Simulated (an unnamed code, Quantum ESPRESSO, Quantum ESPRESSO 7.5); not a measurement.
# Complex bands of CaF2, fluorite type, lattice constant set to 5.201 Å

Aim: how fast states decay in the gap of CaF2, fluorite type, lattice constant set to 5.201 Å.

Program: Quantum ESPRESSO 7.5. Level of theory: plane-wave DFT, LDA, GBRV ultrasoft pseudopotentials (cross-check by the unnamed code with PAW datasets). Results are calculated unless marked as measured.

## Step 1: The structure

Symmetry: Fm-3m, No. 225, cubic system. Conventional cell: a = 5.201 Å, b = 5.201 Å, c = 5.201 Å, α = 90.00°, β = 90.00°, γ = 90.00°. Ca has 8 F at 2.25 Å nearest. Nearest to F lie 4 Ca at 2.25 Å. Farther neighbours and most contacts between anions are not listed.

Structure file:

```cif
data_structure
_symmetry_space_group_name_H-M 'Fm-3m'
_symmetry_Int_Tables_number 225
_cell_length_a 5.2010
_cell_length_b 5.2010
_cell_length_c 5.2010
_cell_angle_alpha 90.000
_cell_angle_beta 90.000
_cell_angle_gamma 90.000
_cell_volume 140.69
loop_
_atom_site_label
_atom_site_type_symbol
_atom_site_symmetry_multiplicity
_atom_site_Wyckoff_symbol
_atom_site_fract_x
_atom_site_fract_y
_atom_site_fract_z
_atom_site_occupancy
Ca1 Ca 4 a 0.00000 0.00000 0.00000 1
F1 F 8 c 0.75000 0.75000 0.25000 1
```

## Step 2: Ground state

pwcond needs a cell whose third axis lies along the current and stands perpendicular to the other two.

File scf.in:

```
&control
  prefix = 'scf'
  outdir = './out'
  pseudo_dir = './pseudo'
  calculation = 'scf'
  tprnfor = .true.
/
&system
  ibrav = 0
  nat = 6
  ntyp = 2
  ecutwfc = 40
  ecutrho = 200
  occupations = 'fixed'
  nbnd = 28
/
&electrons
  conv_thr = 1e-09
  mixing_beta = 0.6
  electron_maxstep = 120
/
ATOMIC_SPECIES
  Ca  40.0780  ca_lda_v1.uspp.F.UPF
  F   18.9984  f_lda_v1.4.uspp.F.UPF
CELL_PARAMETERS angstrom
  3.67766236895123 0.00000000000000 0.00000000000000
  0.00000000000000 3.67766236895123 0.00000000000000
  0.00000000000000 0.00000000000000 5.20100000000000
ATOMIC_POSITIONS crystal
  Ca  0.000000000000 0.000000000000 0.000000000000
  F   0.500000000000 0.000000000000 0.250000000000
  F   0.000000000000 0.500000000000 0.250000000000
  Ca  0.500000000000 0.500000000000 0.500000000000
  F   0.500000000000 0.000000000000 0.750000000000
  F   0.000000000000 0.500000000000 0.750000000000
K_POINTS automatic
  6 6 6 0 0 0
```

Run with:

```sh
OMP_NUM_THREADS=1 mpirun -n 2 pw.x -nk 2 -in scf.in > scf.out
```

The log of the run:

```text
Program PWSCF v.7.5 starts
[citation notice left out]

     Parallel version (MPI & OpenMP), running on       2 processor cores
     Number of MPI processes:                 2
     Threads/MPI process:                     1

     MPI processes distributed on     1 nodes
[...]
Current dimensions of program PWSCF are:
     Max number of different atomic species (ntypx) = 10
     Max number of k-points (npk) =  40000
     Max angular momentum in pseudopotentials (lmaxx) =  4
     Found identity + ( -0.5000 -0.5000 -0.5000) symmetry
     This is a supercell, fractional translations are disabled
     Message from routine setup:
     using ibrav=0 with symmetry is DISCOURAGED, use correct ibrav instead

     K-points division:     npool     =       2
     Subspace diagonalization in iterative solution of the eigenvalue problem:
     a serial algorithm will be used

     G-vector sticks info
     --------------------
     sticks:   dense  smooth     PW     G-vecs:    dense   smooth      PW
     Sum         769     609    185                22669    16135    2799

     Using Slab Decomposition

     bravais-lattice index     =            0
     lattice parameter (alat)  =       6.9498  a.u.
     unit-cell volume          =     474.7087 (a.u.)^3
     number of atoms/cell      =            6
     number of atomic types    =            2
     number of electrons       =        48.00
     number of Kohn-Sham states=           28
     kinetic-energy cutoff     =      40.0000  Ry
     charge density cutoff     =     200.0000  Ry
     scf convergence threshold =      1.0E-09
     mixing beta               =       0.6000
     number of iterations used =            8  plain     mixing
     Exchange-correlation=  SLA  PZ   NOGX NOGC
                           (   1   1   0   0   0   0   0)

     celldm(1)=   6.949775  celldm(2)=   0.000000  celldm(3)=   0.000000
     celldm(4)=   0.000000  celldm(5)=   0.000000  celldm(6)=   0.000000

     crystal axes: (cart. coord. in units of alat)
               a(1) = (   1.000000   0.000000   0.000000 )
               a(2) = (   0.000000   1.000000   0.000000 )
               a(3) = (   0.000000   0.000000   1.414214 )

     reciprocal axes: (cart. coord. in units 2 pi/alat)
               b(1) = (  1.000000  0.000000  0.000000 )
               b(2) = (  0.000000  1.000000  0.000000 )
               b(3) = (  0.000000  0.000000  0.707107 )

     PseudoPot. # 1 for Ca read from file:
     ./pseudo/ca_lda_v1.uspp.F.UPF
     Pseudo is Ultrasoft + core correction, Zval = 10.0
     Generated by new atomic code, or converted to UPF format
     Using radial grid of  845 points,  6 beta functions with:
                l(1) =   0
                l(2) =   0
                l(3) =   1
                l(4) =   1
                l(5) =   2
                l(6) =   2
     Q(r) pseudized with  8 coefficients,  rinner =    1.500   1.500   1.500
                                                       1.500   1.500

     PseudoPot. # 2 for F  read from file:
     ./pseudo/f_lda_v1.4.uspp.F.UPF
     Pseudo is Ultrasoft, Zval =  7.0
     Generated by new atomic code, or converted to UPF format
     Using radial grid of  799 points,  4 beta functions with:
                l(1) =   0
                l(2) =   0
                l(3) =   1
                l(4) =   1
     Q(r) pseudized with  8 coefficients,  rinner =    0.950   0.950   0.950

     atomic species   valence    mass     pseudopotential
     Ca               10.00    40.07800     Ca( 1.00)
     F                 7.00    18.99840     F ( 1.00)

     16 Sym. Ops., with inversion, found

   Cartesian axes

     site n.     atom                  positions (alat units)
         1        Ca     tau(   1) = (   0.0000000   0.0000000   0.0000000  )
         2        F      tau(   2) = (   0.5000000   0.0000000   0.3535534  )
         3        F      tau(   3) = (   0.0000000   0.5000000   0.3535534  )
         4        Ca     tau(   4) = (   0.5000000   0.5000000   0.7071068  )
         5        F      tau(   5) = (   0.5000000   0.0000000   1.0606602  )
         6        F      tau(   6) = (   0.0000000   0.5000000   1.0606602  )

     number of k points=    40
                       cart. coord. in units 2pi/alat
        k(    1) = (   0.0000000   0.0000000   0.0000000), wk =   0.0092593
        k(    2) = (   0.0000000   0.0000000   0.1178511), wk =   0.0185185
        k(    3) = (   0.0000000   0.0000000   0.2357023), wk =   0.0185185
        k(    4) = (   0.0000000   0.0000000  -0.3535534), wk =   0.0092593
        k(    5) = (   0.0000000   0.1666667   0.0000000), wk =   0.0370370
        k(    6) = (   0.0000000   0.1666667   0.1178511), wk =   0.0740741
        k(    7) = (   0.0000000   0.1666667   0.2357023), wk =   0.0740741
        k(    8) = (   0.0000000   0.1666667  -0.3535534), wk =   0.0370370
        k(    9) = (   0.0000000   0.3333333   0.0000000), wk =   0.0370370
        k(   10) = (   0.0000000   0.3333333   0.1178511), wk =   0.0740741
[...]
k(   40) = (  -0.5000000  -0.5000000  -0.3535534), wk =   0.0092593

     Dense  grid:    22669 G-vectors     FFT dimensions: (  32,  32,  45)

     Smooth grid:    16135 G-vectors     FFT dimensions: (  27,  27,  40)

     Estimated max dynamical RAM per process >      69.89 MB

     Estimated total dynamical RAM >     134.24 MB

     Check: negative core charge=   -0.000001

     Initial potential from superposition of free atoms

     starting charge      47.9905, renormalised to      48.0000
     Starting wfcs are   36 randomized atomic wfcs

     total cpu time spent up to now is        0.9 secs

     per-process dynamical memory:    39.9 Mb

     Self-consistent Calculation

     iteration #  1     ecut=    40.00 Ry     beta= 0.60
     Davidson diagonalization with overlap
     ethr =  1.00E-02,  avg # of iterations =  2.0

     total cpu time spent up to now is        2.2 secs

     total energy              =    -344.95454045 Ry
     estimated scf accuracy    <       0.58684214 Ry

     iteration #  2     ecut=    40.00 Ry     beta= 0.60
[...]
total energy              =    -345.12986930 Ry
     estimated scf accuracy    <       0.26975802 Ry

     iteration #  3     ecut=    40.00 Ry     beta= 0.60
[...]
total energy              =    -345.17704562 Ry
     estimated scf accuracy    <       0.00470159 Ry

     iteration #  4     ecut=    40.00 Ry     beta= 0.60
[...]
total energy              =    -345.17770042 Ry
     estimated scf accuracy    <       0.00197970 Ry

     iteration #  5     ecut=    40.00 Ry     beta= 0.60
[...]
total energy              =    -345.17815863 Ry
     estimated scf accuracy    <       0.00001369 Ry

     iteration #  6     ecut=    40.00 Ry     beta= 0.60
[...]
total energy              =    -345.17816480 Ry
     estimated scf accuracy    <       0.00000041 Ry

     iteration #  7     ecut=    40.00 Ry     beta= 0.60
[...]
total energy              =    -345.17816467 Ry
     estimated scf accuracy    <       0.00000028 Ry

     iteration #  8     ecut=    40.00 Ry     beta= 0.60
[...]
total energy              =    -345.17816472 Ry
     estimated scf accuracy    <       0.00000023 Ry

     iteration #  9     ecut=    40.00 Ry     beta= 0.60
[...]
total energy              =    -345.17816475 Ry
     estimated scf accuracy    <          4.0E-09 Ry

     iteration # 10     ecut=    40.00 Ry     beta= 0.60
[...]
End of self-consistent calculation

          k = 0.0000 0.0000 0.0000 (  1963 PWs)   bands (ev):

   -30.3773 -30.2682 -15.9816 -15.4371 -14.8433 -14.3792 -11.7608 -11.7608
   -11.5484 -11.5484 -11.5484 -10.5363   1.1499   1.8103   1.8103   1.8103
     2.6244   2.6244   4.0211   4.0211   4.2104   4.2104   4.2104   4.4926
    12.3008  12.7399  14.0585  14.0586

          k = 0.0000 0.0000 0.1179 (  1996 PWs)   bands (ev):

   -30.3701 -30.2756 -15.9506 -15.4807 -14.8141 -14.4123 -11.7469 -11.7469
   -11.5629 -11.5629 -11.4768 -10.6024   1.3198   1.8476   1.8476   1.9641
     2.5408   2.5408   3.9482   4.0672   4.0672   4.2190   4.2190   4.2753
    12.5682  12.8469  14.0497  14.1288

          k = 0.0000 0.0000 0.2357 (  2016 PWs)   bands (ev):

   -30.3502 -30.2957 -15.8626 -15.5931 -14.7328 -14.5011 -11.7085 -11.7085
   -11.6023 -11.6023 -11.2855 -10.7831   1.8000   1.9584   1.9584   2.3472
     2.3472   2.3988   3.2945   3.7203   4.1553   4.1553   4.2312   4.2312
    13.1258  13.2257  14.0354  14.3278

          k = 0.0000 0.0000-0.3536 (  1996 PWs)   bands (ev):

   -30.3230 -30.3230 -15.7339 -15.7339 -14.6188 -14.6188 -11.6556 -11.6556
   -11.6556 -11.6556 -11.0317 -11.0317   2.1339   2.1339   2.1339   2.1339
     2.5066   2.5066   3.0309   3.0309   4.2167   4.2167   4.2167   4.2167
    13.4295  13.4295  14.6197  14.6210

          k = 0.0000 0.1667 0.0000 (  2012 PWs)   bands (ev):

   -30.3633 -30.2686 -15.8652 -15.5156 -15.0372 -14.4515 -11.7414 -11.5779
   -11.5669 -11.5573 -11.4348 -10.6585   1.3272   1.8766   1.9412   2.0541
     2.5333   2.6858   3.8531   3.8922   4.0143   4.0435   4.2276   4.4374
    12.8053  12.8943  14.0887  14.1497

          k = 0.0000 0.1667 0.1179 (  2001 PWs)   bands (ev):

   -30.3570 -30.2750 -15.8470 -15.5450 -14.9989 -14.4915 -11.7292 -11.5746
   -11.5697 -11.5697 -11.3779 -10.7112   1.4850   1.9698   1.9698   2.1287
     2.4876   2.5986   3.8460   3.9089   4.0273   4.0575   4.0575   4.2352
    12.9934  13.0190  14.1467  14.1467

[...]
highest occupied, lowest unoccupied level (ev):     4.4926   12.3008

!    total energy              =    -345.17816476 Ry
     estimated scf accuracy    <          7.1E-11 Ry

     The total energy is the sum of the following terms:
     one-electron contribution =    -118.02403376 Ry
     hartree contribution      =      85.83150574 Ry
     xc contribution           =     -60.83262757 Ry
     ewald contribution        =    -252.15300917 Ry

     convergence has been achieved in  10 iterations

     Forces acting on atoms (cartesian axes, Ry/au):

     atom    1 type  1   force =     0.00000000    0.00000000    0.00000000
     atom    2 type  2   force =     0.00000000    0.00000000    0.00000641
     atom    3 type  2   force =     0.00000000    0.00000000    0.00000641
     atom    4 type  1   force =     0.00000000    0.00000000    0.00000000
     atom    5 type  2   force =     0.00000000    0.00000000   -0.00000641
     atom    6 type  2   force =     0.00000000    0.00000000   -0.00000641

     Total force =     0.000013     Total SCF correction =     0.000001

[...]
=------------------------------------------------------------------------------=
   JOB DONE.
=------------------------------------------------------------------------------=
```

Elapsed: 17 s, on 2 MPI ranks of Arm Neoverse V2, shared host; peak memory 0.21 GiB.

This step gave:

* free energy: -4696.3882 eV
* valence top, on the run's zero: 4.493 eV
* conduction bottom, on the run's zero: 12.30 eV
* gap by band count: 7.808 eV

The program's own clock; routines nest. Time by routine:

| routine | wall time (s) | calls |
| --- | --- | --- |
| PWSCF | 16.72 | 1 |
| electrons | 15.59 | 1 |
| c_bands | 13.28 | 10 |
| cegterg | 12.58 | 200 |
| h_psi | 9 | 757 |
| fftw | 7.72 | 36026 |
| vloc_psi | 7.21 | 757 |
| sum_band | 2.02 | 10 |
| calbec | 1.28 | 1037 |
| add_vuspsi | 0.88 | 757 |
| s_psi | 0.87 | 757 |
| h_psi:calbec | 0.86 | 757 |
| init_run | 0.83 | 1 |
| wfcinit | 0.6 | 1 |

The run needed 10 iterations to bring the estimated error under 1e-09 Ry.

(Part 1 of 3 ends here.)

[Logs are printed without paths, hosts, clocks, repeated set-up lines and the standing remarks that a program may print on its own settings, such as how far it seeks lower states.]

[Hosts, paths, dates, database ids (printed as entryN), source tags and the programs' standing remarks are cut or masked in the printed files.]

[Maps of the electrostatic potential energy from the unnamed code leave out the sawtooth potential of an applied field or a dipole correction, so their vacuum need not be flat; planar profiles and work functions include it.]
